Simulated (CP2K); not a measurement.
# Core excitations of chlorine monofluoride, part 2 of 2

Aim: the absorption lines of gas-phase chlorine monofluoride (Cl L₂,₃ and F K edges), atom by atom, and how they depend on functional, basis and the core-level correction.

CP2K 2026.2; core excitations of chlorine monofluoride by linear-response TDDFT with core-valence separation.

So far. Step 2 (Geometry): The optimisation converged. Bond lengths (Å): F1–Cl2 1.654. Step 4 (GW2X correction, Cl L₂,₃ edge): The lowest line over the strength cut lies at 199.60 eV, against 196.04 eV (PBEh(45%), aug-pc-2).

## (6) GW2X correction, F K edge

Level of this step: core excitations by linear-response TDDFT with core-valence separation, all-electron GAPW, PBEh(45%), GW2X correction of the core level (CP2K).

Changed: GW2X switched on. The orbitals of the earlier run with this functional and basis are copied in, so most of the SCF is skipped.

The input, run.inp:

```
&GLOBAL
  PROJECT mol
  RUN_TYPE ENERGY
  PRINT_LEVEL LOW
  PREFERRED_DIAG_LIBRARY SCALAPACK
&END GLOBAL
&FORCE_EVAL
  &DFT
    BASIS_SET_FILE_NAME EMSL_BASIS_SETS
    POTENTIAL_FILE_NAME POTENTIAL
    AUTO_BASIS RI_XAS MEDIUM
    CHARGE 0
    &MGRID
      CUTOFF 300
      REL_CUTOFF 50
      NGRIDS 5
    &END MGRID
    &QS
      METHOD GAPW
    &END QS
    &POISSON
      PERIODIC NONE
      PSOLVER WAVELET
    &END POISSON
    &SCF
      SCF_GUESS RESTART
      EPS_SCF 1.0E-07
      MAX_SCF 60
    &END SCF
    &XC
      &XC_FUNCTIONAL
        &HYB_GGA_XC_PBEH
          _BETA 0.45
        &END HYB_GGA_XC_PBEH
      &END XC_FUNCTIONAL
      &HF
        FRACTION 0.45
        &MEMORY
          MAX_MEMORY 3000
        &END MEMORY
      &END HF
    &END XC
    &XAS_TDP
      &DONOR_STATES
        DEFINE_EXCITED BY_INDEX
        ATOM_LIST 1
        STATE_TYPES 1s
        N_SEARCH 6
        LOCALIZE
      &END DONOR_STATES
      TAMM_DANCOFF T
      N_EXCITED 30
      GRID F 150 200
      &KERNEL
        RI_REGION 3
        &XC_FUNCTIONAL
          &HYB_GGA_XC_PBEH
            _BETA 0.45
          &END HYB_GGA_XC_PBEH
        &END XC_FUNCTIONAL
        &EXACT_EXCHANGE
          FRACTION 0.45
        &END EXACT_EXCHANGE
      &END KERNEL
      &GW2X
      &END GW2X
    &END XAS_TDP
    &LOCALIZE
    &END LOCALIZE
  &END DFT
  &SUBSYS
    &CELL
      ABC 10 10 10
      PERIODIC NONE
    &END CELL
    &TOPOLOGY
      &CENTER_COORDINATES
      &END CENTER_COORDINATES
    &END TOPOLOGY
    &COORD
      F     0.827184   -0.000000   -0.000000
      Cl   -0.827184    0.000000    0.000000
    &END COORD
    &KIND F
      BASIS_SET aug-pc-2
      POTENTIAL ALL
    &END KIND
    &KIND Cl
      BASIS_SET aug-pc-2
      POTENTIAL ALL
    &END KIND
  &END SUBSYS
&END FORCE_EVAL
```

On the command line:

```console
$ OMP_NUM_THREADS=2 cp2k.psmp -i run.inp -o run.out
```

Numbers of over 12 decimals in the logs are rounded to 6 here.

Log:

```text
 [... SCF ...]
 Total energy:                                              -559.802506
 [...]
  # Start of calculations for donor state of type 1s for atom   1 of kind F
    The following localized MO(s) have been associated with the donor state(s)
    based on the overlap with the components of a minimal STO basis:
                                             Spin   MO index     overlap(sum)
                                                1          2          0.99968
[...]
4                        0.000135
      Final GW2X shift for this donor MO (eV):   4.804012
    Calculations done:
    First singlet XAS excitation energy (eV):                681.860993
    Ionization potentials for XPS (GW2X):                    691.564064
  !===========================================================================!
  !     End of TDDFPT driven X-rays absorption spectroscopy calculations      !
  !===========================================================================!
 ENERGY| Total FORCE_EVAL ( QS ) energy [hartree]           -558.893891
```

It took 13 s on 2 threads of Arm Neoverse V1, shared host; peak memory 1.2 GiB.

The closing ENERGY line (-558.894 Ha) differs from the SCF total energy (-559.803 Ha); it is printed after the GW2X step and isn't used here.

Against PBEh(45%) in aug-pc-2, the leading line moves by +4.80 eV, to 681.86 eV.

```csv
atom,GW2X shift (eV),core ionisation energy (eV),leading line (eV),term value (eV)
F1,4.80,691.56,681.86,9.70
```

## (7) Another functional, Cl L₂,₃ edge

Changed: functional from PBEh(45%) to BHandHLYP.

The input, run.inp:

```
&GLOBAL
  PROJECT mol
  RUN_TYPE ENERGY
  PRINT_LEVEL LOW
  PREFERRED_DIAG_LIBRARY SCALAPACK
&END GLOBAL
&FORCE_EVAL
  &DFT
    BASIS_SET_FILE_NAME EMSL_BASIS_SETS
    POTENTIAL_FILE_NAME POTENTIAL
    AUTO_BASIS RI_XAS MEDIUM
    CHARGE 0
    &MGRID
      CUTOFF 300
      REL_CUTOFF 50
      NGRIDS 5
    &END MGRID
    &QS
      METHOD GAPW
    &END QS
    &POISSON
      PERIODIC NONE
      PSOLVER WAVELET
    &END POISSON
    &SCF
      SCF_GUESS ATOMIC
      EPS_SCF 1.0E-07
      MAX_SCF 60
    &END SCF
    &RELATIVISTIC
      METHOD ZORA
      ZORA_TYPE MP
      TRANSFORMATION ATOM
    &END RELATIVISTIC
    &XC
      &XC_FUNCTIONAL
        &HYB_GGA_XC_BHANDHLYP
        &END HYB_GGA_XC_BHANDHLYP
      &END XC_FUNCTIONAL
      &HF
        FRACTION 0.5
        &MEMORY
          MAX_MEMORY 3000
        &END MEMORY
      &END HF
    &END XC
    &XAS_TDP
      &DONOR_STATES
        DEFINE_EXCITED BY_INDEX
        ATOM_LIST 2
        STATE_TYPES 2p
        N_SEARCH 6
        LOCALIZE
      &END DONOR_STATES
      TAMM_DANCOFF T
      N_EXCITED 16
      EXCITATIONS RCS_SINGLET
      EXCITATIONS RCS_TRIPLET
      SOC
      GRID Cl 150 200
      &KERNEL
        RI_REGION 3
        &XC_FUNCTIONAL
          &HYB_GGA_XC_BHANDHLYP
          &END HYB_GGA_XC_BHANDHLYP
        &END XC_FUNCTIONAL
        &EXACT_EXCHANGE
          FRACTION 0.5
        &END EXACT_EXCHANGE
      &END KERNEL
    &END XAS_TDP
    &LOCALIZE
    &END LOCALIZE
  &END DFT
  &SUBSYS
    &CELL
      ABC 10 10 10
      PERIODIC NONE
    &END CELL
    &TOPOLOGY
      &CENTER_COORDINATES
      &END CENTER_COORDINATES
    &END TOPOLOGY
    &COORD
      F     0.827184   -0.000000   -0.000000
      Cl   -0.827184    0.000000    0.000000
    &END COORD
    &KIND F
      BASIS_SET aug-pc-2
      POTENTIAL ALL
    &END KIND
    &KIND Cl
      BASIS_SET aug-pc-2
      POTENTIAL ALL
    &END KIND
  &END SUBSYS
&END FORCE_EVAL
```

Log:

```text
 [... SCF ...]
 Total energy:                                              -562.080218
 [...]
  # Start of calculations for donor state of type 2p for atom   2 of kind Cl
    The following localized MO(s) have been associated with the donor state(s)
    based on the overlap with the components of a minimal STO basis:
                                             Spin   MO index     overlap(sum)
                                                1          4          1.00503
[...]
1         6      1.000
    Calculations done:
    First singlet XAS excitation energy (eV):                197.799886
    First triplet XAS excitation energy (eV):                197.419428
    First SOC XAS excitation energy (eV):                    196.915744
  !===========================================================================!
  !     End of TDDFPT driven X-rays absorption spectroscopy calculations      !
  !===========================================================================!
 ENERGY| Total FORCE_EVAL ( QS ) energy [hartree]           -562.080218
```

The job ended after 27 s (2 threads; peak memory 1.1 GiB).

The lowest line over the strength cut lies at 197.14 eV, against 196.04 eV (PBEh(45%), aug-pc-2).

## (8) GW2X on another functional, Cl L₂,₃ edge

Changed: functional from PBEh(45%) to BHandHLYP and GW2X switched on. The orbitals of the earlier run with this functional and basis are copied in, so most of the SCF is skipped.

The input, run.inp:

```
&GLOBAL
  PROJECT mol
  RUN_TYPE ENERGY
  PRINT_LEVEL LOW
  PREFERRED_DIAG_LIBRARY SCALAPACK
&END GLOBAL
&FORCE_EVAL
  &DFT
    BASIS_SET_FILE_NAME EMSL_BASIS_SETS
    POTENTIAL_FILE_NAME POTENTIAL
    AUTO_BASIS RI_XAS MEDIUM
    CHARGE 0
    &MGRID
      CUTOFF 300
      REL_CUTOFF 50
      NGRIDS 5
    &END MGRID
    &QS
      METHOD GAPW
    &END QS
    &POISSON
      PERIODIC NONE
      PSOLVER WAVELET
    &END POISSON
    &SCF
      SCF_GUESS RESTART
      EPS_SCF 1.0E-07
      MAX_SCF 60
    &END SCF
    &RELATIVISTIC
      METHOD ZORA
      ZORA_TYPE MP
      TRANSFORMATION ATOM
    &END RELATIVISTIC
    &XC
      &XC_FUNCTIONAL
        &HYB_GGA_XC_BHANDHLYP
        &END HYB_GGA_XC_BHANDHLYP
      &END XC_FUNCTIONAL
      &HF
        FRACTION 0.5
        &MEMORY
          MAX_MEMORY 3000
        &END MEMORY
      &END HF
    &END XC
    &XAS_TDP
      &DONOR_STATES
        DEFINE_EXCITED BY_INDEX
        ATOM_LIST 2
        STATE_TYPES 2p
        N_SEARCH 6
        LOCALIZE
      &END DONOR_STATES
      TAMM_DANCOFF T
      N_EXCITED 16
      EXCITATIONS RCS_SINGLET
      EXCITATIONS RCS_TRIPLET
      SOC
      GRID Cl 150 200
      &KERNEL
        RI_REGION 3
        &XC_FUNCTIONAL
          &HYB_GGA_XC_BHANDHLYP
          &END HYB_GGA_XC_BHANDHLYP
        &END XC_FUNCTIONAL
        &EXACT_EXCHANGE
          FRACTION 0.5
        &END EXACT_EXCHANGE
      &END KERNEL
      &GW2X
      &END GW2X
    &END XAS_TDP
    &LOCALIZE
    &END LOCALIZE
  &END DFT
  &SUBSYS
    &CELL
      ABC 10 10 10
      PERIODIC NONE
    &END CELL
    &TOPOLOGY
      &CENTER_COORDINATES
      &END CENTER_COORDINATES
    &END TOPOLOGY
    &COORD
      F     0.827184   -0.000000   -0.000000
      Cl   -0.827184    0.000000    0.000000
    &END COORD
    &KIND F
      BASIS_SET aug-pc-2
      POTENTIAL ALL
    &END KIND
    &KIND Cl
      BASIS_SET aug-pc-2
      POTENTIAL ALL
    &END KIND
  &END SUBSYS
&END FORCE_EVAL
```

Log:

```text
 [... SCF ...]
 Total energy:                                              -562.080218
 [...]
  # Start of calculations for donor state of type 2p for atom   2 of kind Cl
    The following localized MO(s) have been associated with the donor state(s)
    based on the overlap with the components of a minimal STO basis:
                                             Spin   MO index     overlap(sum)
                                                1          4          1.00381
[...]
First SOC XAS excitation energy (eV):                    198.833483
    Ionization potentials for XPS (GW2X + SOC):              210.806866
                                                             209.400797
                                                             209.184271
  !===========================================================================!
  !     End of TDDFPT driven X-rays absorption spectroscopy calculations      !
  !===========================================================================!
 ENERGY| Total FORCE_EVAL ( QS ) energy [hartree]           -560.986406
```

Elapsed: 16 s, on 2 threads; peak memory 1.1 GiB; 27 s of CPU time.

The closing ENERGY line (-560.986 Ha) differs from the SCF total energy (-562.080 Ha); it is printed after the GW2X step and isn't used here.

The lowest line over the strength cut lies at 199.12 eV, against 196.04 eV (PBEh(45%), aug-pc-2).

Core ionisation energies at this level: Cl2 209.18/209.40/210.81 eV; the 2p½ level lies 1.51 eV above the 2p3/2 pair.

## (9) Another functional, F K edge

Changed: functional from PBEh(45%) to PBEh(60%).

The input, run.inp:

```
&GLOBAL
  PROJECT mol
  RUN_TYPE ENERGY
  PRINT_LEVEL LOW
  PREFERRED_DIAG_LIBRARY SCALAPACK
&END GLOBAL
&FORCE_EVAL
  &DFT
    BASIS_SET_FILE_NAME EMSL_BASIS_SETS
    POTENTIAL_FILE_NAME POTENTIAL
    AUTO_BASIS RI_XAS MEDIUM
    CHARGE 0
    &MGRID
      CUTOFF 300
      REL_CUTOFF 50
      NGRIDS 5
    &END MGRID
    &QS
      METHOD GAPW
    &END QS
    &POISSON
      PERIODIC NONE
      PSOLVER WAVELET
    &END POISSON
    &SCF
      SCF_GUESS ATOMIC
      EPS_SCF 1.0E-07
      MAX_SCF 60
    &END SCF
    &XC
      &XC_FUNCTIONAL
        &HYB_GGA_XC_PBEH
          _BETA 0.60
        &END HYB_GGA_XC_PBEH
      &END XC_FUNCTIONAL
      &HF
        FRACTION 0.6
        &MEMORY
          MAX_MEMORY 3000
        &END MEMORY
      &END HF
    &END XC
    &XAS_TDP
      &DONOR_STATES
        DEFINE_EXCITED BY_INDEX
        ATOM_LIST 1
        STATE_TYPES 1s
        N_SEARCH 6
        LOCALIZE
      &END DONOR_STATES
      TAMM_DANCOFF T
      N_EXCITED 30
      GRID F 150 200
      &KERNEL
        RI_REGION 3
        &XC_FUNCTIONAL
          &HYB_GGA_XC_PBEH
            _BETA 0.60
          &END HYB_GGA_XC_PBEH
        &END XC_FUNCTIONAL
        &EXACT_EXCHANGE
          FRACTION 0.6
        &END EXACT_EXCHANGE
      &END KERNEL
    &END XAS_TDP
    &LOCALIZE
    &END LOCALIZE
  &END DFT
  &SUBSYS
    &CELL
      ABC 10 10 10
      PERIODIC NONE
    &END CELL
    &TOPOLOGY
      &CENTER_COORDINATES
      &END CENTER_COORDINATES
    &END TOPOLOGY
    &COORD
      F     0.827184   -0.000000   -0.000000
      Cl   -0.827184    0.000000    0.000000
    &END COORD
    &KIND F
      BASIS_SET aug-pc-2
      POTENTIAL ALL
    &END KIND
    &KIND Cl
      BASIS_SET aug-pc-2
      POTENTIAL ALL
    &END KIND
  &END SUBSYS
&END FORCE_EVAL
```

Log:

```text
 [... SCF ...]
 Total energy:                                              -559.820344
 [...]
  # Start of calculations for donor state of type 1s for atom   1 of kind F
    The following localized MO(s) have been associated with the donor state(s)
    based on the overlap with the components of a minimal STO basis:
                                             Spin   MO index     overlap(sum)
                                                1          2          0.99967
    The next best overlap for spin 1 is 0.00000 for MO with index    1
    Mulliken population analysis retricted to the associated MO(s) yields:
                                                  Spin  MO index     charge
                                                     1         2      1.000
    Calculations done:
    First singlet XAS excitation energy (eV):                683.344238
  !===========================================================================!
  !     End of TDDFPT driven X-rays absorption spectroscopy calculations      !
  !===========================================================================!
 ENERGY| Total FORCE_EVAL ( QS ) energy [hartree]           -559.820344
```

Elapsed: 24 s, on 2 threads; peak memory 1.2 GiB.

Against PBEh(45%) in aug-pc-2, the leading line moves by +6.28 eV, to 683.34 eV; the strength of F1's goes from 0.0509 to 0.0566. The next line of F1 over the strength cut lies 9.70 eV higher, against 8.37.

## (10) Another functional, Cl L₂,₃ edge

Changed: functional from PBEh(45%) to PBE.

The input, run.inp:

```
&GLOBAL
  PROJECT mol
  RUN_TYPE ENERGY
  PRINT_LEVEL LOW
  PREFERRED_DIAG_LIBRARY SCALAPACK
&END GLOBAL
&FORCE_EVAL
  &DFT
    BASIS_SET_FILE_NAME EMSL_BASIS_SETS
    POTENTIAL_FILE_NAME POTENTIAL
    AUTO_BASIS RI_XAS MEDIUM
    CHARGE 0
    &MGRID
      CUTOFF 300
      REL_CUTOFF 50
      NGRIDS 5
    &END MGRID
    &QS
      METHOD GAPW
    &END QS
    &POISSON
      PERIODIC NONE
      PSOLVER WAVELET
    &END POISSON
    &SCF
      SCF_GUESS ATOMIC
      EPS_SCF 1.0E-07
      MAX_SCF 60
    &END SCF
    &RELATIVISTIC
      METHOD ZORA
      ZORA_TYPE MP
      TRANSFORMATION ATOM
    &END RELATIVISTIC
    &XC
      &XC_FUNCTIONAL
        &PBE
        &END PBE
      &END XC_FUNCTIONAL
    &END XC
    &XAS_TDP
      &DONOR_STATES
        DEFINE_EXCITED BY_INDEX
        ATOM_LIST 2
        STATE_TYPES 2p
        N_SEARCH 6
        LOCALIZE
      &END DONOR_STATES
      TAMM_DANCOFF T
      N_EXCITED 16
      EXCITATIONS RCS_SINGLET
      EXCITATIONS RCS_TRIPLET
      SOC
      GRID Cl 150 200
      &KERNEL
        RI_REGION 3
        &XC_FUNCTIONAL
          &PBE
          &END PBE
        &END XC_FUNCTIONAL
      &END KERNEL
    &END XAS_TDP
    &LOCALIZE
    &END LOCALIZE
  &END DFT
  &SUBSYS
    &CELL
      ABC 10 10 10
      PERIODIC NONE
    &END CELL
    &TOPOLOGY
      &CENTER_COORDINATES
      &END CENTER_COORDINATES
    &END TOPOLOGY
    &COORD
      F     0.827184   -0.000000   -0.000000
      Cl   -0.827184    0.000000    0.000000
    &END COORD
    &KIND F
      BASIS_SET aug-pc-2
      POTENTIAL ALL
    &END KIND
    &KIND Cl
      BASIS_SET aug-pc-2
      POTENTIAL ALL
    &END KIND
  &END SUBSYS
&END FORCE_EVAL
```

Log:

```text
 [... SCF ...]
 Total energy:                                              -561.856428
 [...]
  # Start of calculations for donor state of type 2p for atom   2 of kind Cl
    The following localized MO(s) have been associated with the donor state(s)
    based on the overlap with the components of a minimal STO basis:
                                             Spin   MO index     overlap(sum)
                                                1          4          1.00898
[...]
1         6      1.000
    Calculations done:
    First singlet XAS excitation energy (eV):                188.193158
    First triplet XAS excitation energy (eV):                187.934748
    First SOC XAS excitation energy (eV):                    187.407018
  !===========================================================================!
  !     End of TDDFPT driven X-rays absorption spectroscopy calculations      !
  !===========================================================================!
 ENERGY| Total FORCE_EVAL ( QS ) energy [hartree]           -561.856428
```

Elapsed: 18 s, on 2 threads; peak memory 0.89 GiB; 31 s of CPU time.

The lowest line over the strength cut lies at 187.49 eV, against 196.04 eV (PBEh(45%), aug-pc-2).

## (11) The Cl L₂,₃ edge level by level

```csv
level,exact exchange (%),Cl2 (eV)
PBE,0,187.6
PBEh(45%),45,196.0
BHandHLYP,50,197.1
PBEh(45%) + GW2X,45,199.6
BHandHLYP + GW2X,50,199.1
```

First maxima of the broadened partial spectra.

## (12) The F K edge level by level

```csv
level,exact exchange (%),F1 (eV)
PBEh(45%),45,677.06
PBEh(60%),60,683.34
PBEh(45%) + GW2X,45,681.86
```

Leading lines.

## (13) Outcome

| Quantity | Value |
| --- | --- |
| F 1s ionisation energy, PBEh(45%) + GW2X | F1 691.56 eV |
| Cl L₂,₃ edge, leading lines, PBEh(45%) + GW2X | Cl2 199.60 eV |
| F K edge, leading lines, PBEh(45%) + GW2X | F1 681.86 eV |

At the F K edge the leading line of F1 moves from 677.1 eV (PBEh(45%)) to 683.3 eV (PBEh(60%)); with GW2X it lies at 681.9 eV (PBEh(45%)). Lines are vertical, at one geometry, with no vibrational structure. GW2X ionisation energies and lines can be off by 1 to 2 eV either way, and a good line position may hide errors that cancel. Rydberg lines, and the discretised continuum above threshold, depend on the basis and the box.

[Banner, clock and machine lines of the logs are left out without a mark of their own.]

[Logs are printed without paths, hosts, clocks, repeated set-up lines and the standing remarks that a program may print on its own settings, such as how far it seeks lower states.]

[Hosts, paths, dates, database ids (printed as entryN), source tags and the programs' standing remarks are cut or masked in the printed files.]
